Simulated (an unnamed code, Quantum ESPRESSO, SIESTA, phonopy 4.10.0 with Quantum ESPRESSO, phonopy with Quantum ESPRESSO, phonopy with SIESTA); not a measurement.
## LiSc: heat capacity C_V against temperature, fitted and tested on a withheld row

System: LiSc, 1 Li and 1 Sc in the cell, space group Pm-3m. Cell as run: a = 3.488, b = 3.488, c = 3.488 Å, angles 90.0, 90.0, 90.0°, 2 atoms.

Method: DFT PBE, plane waves, GBRV ultrasoft pseudopotentials (phonopy 4.10.0 with Quantum ESPRESSO 7.5). Settings shared by all rows: X PBE, P GBRV ultrasoft, cutoff 45 Ry, smearing width 0.00735 Ry, 5×5×5 k-mesh, own relaxed cell on, 2×2×2 supercell, displacement 0.02 Å, n displaced cells 2. These are harmonic frequencies at zero temperature: anharmonic shifts and linewidths and thermal expansion are left out. The q mesh stands for a supercell only 7.0 Å across, so branches between the solved wavevectors are rough.

Harmonic thermodynamic functions per atom, summed by phonopy over a mesh off the zone centre; melting is ignored.

The table, with one value held back:

```csv
temperature (K),heat capacity C_V (J/mol-atom/K)
0,0.00
50,5.97
100,12.72
200,19.88
300,22.40
400,23.44
500,23.96
600,24.25
700,?
800,24.55
900,24.63
1000,24.69
```

What heat capacity C_V should the row at temperature = 700 K hold? Fit a suitable law to the other rows.

**Law.** At high temperature the harmonic heat capacity approaches 3R as C_V = 3R (1 − Θ²/20T² + b/T⁴), a parabola in 1/T², with Θ the second-moment Debye temperature. Only rows above 0.85 × 3R are used. In symbols, C_V = c0 + c1 w + c2 w², w = 10⁴/T², with heat capacity C_V in J/mol-atom/K.

**Fit.** Least squares on 7 rows gives c0 = 24.9423, c1 = -25.5296 and c2 = 23.8463.

```csv
temperature (K),w,computed,fit,computed − fit
300,0.11111,22.40,22.400,0.000
400,0.0625,23.44,23.440,0.000
500,0.04,23.96,23.959,0.001
600,0.027778,24.25,24.252,-0.002
800,0.015625,24.55,24.549,0.001
900,0.012346,24.63,24.631,-0.001
1000,0.01,24.69,24.689,0.001
```

The intercept, 24.94, stands against 3R = 24.94 J/(mol K). From the linear term, Θ = √(−20 × 10⁴ c1 / c0) = 452 K.

**Prediction.** At temperature = 700 K, w = 0.020408, so the law predicts 24.431 J/mol-atom/K. The computed value is 24.43 J/mol-atom/K, within one unit of its last digit of the prediction. The row lies between fitted rows, so this is an interpolation. The miss is of the size of the rounding of the printed values.

Cost of the run (Quantum ESPRESSO, forces on displaced supercells, PBE, LiSc, 2 atoms in the unit cell, k-mesh 5×5×5, supercell 2×2×2): 7.6 min of wall time on 4 threads of Arm Neoverse V2, shared host.

[Host names and launcher messages were left out of these logs when they were recorded.]

[Logs are printed without paths, hosts, clocks, repeated set-up lines and the standing remarks that a program may print on its own settings, such as how far it seeks lower states.]

[Hosts, paths, dates, database ids (printed as entryN), source tags and the programs' standing remarks are cut or masked in the printed files.]
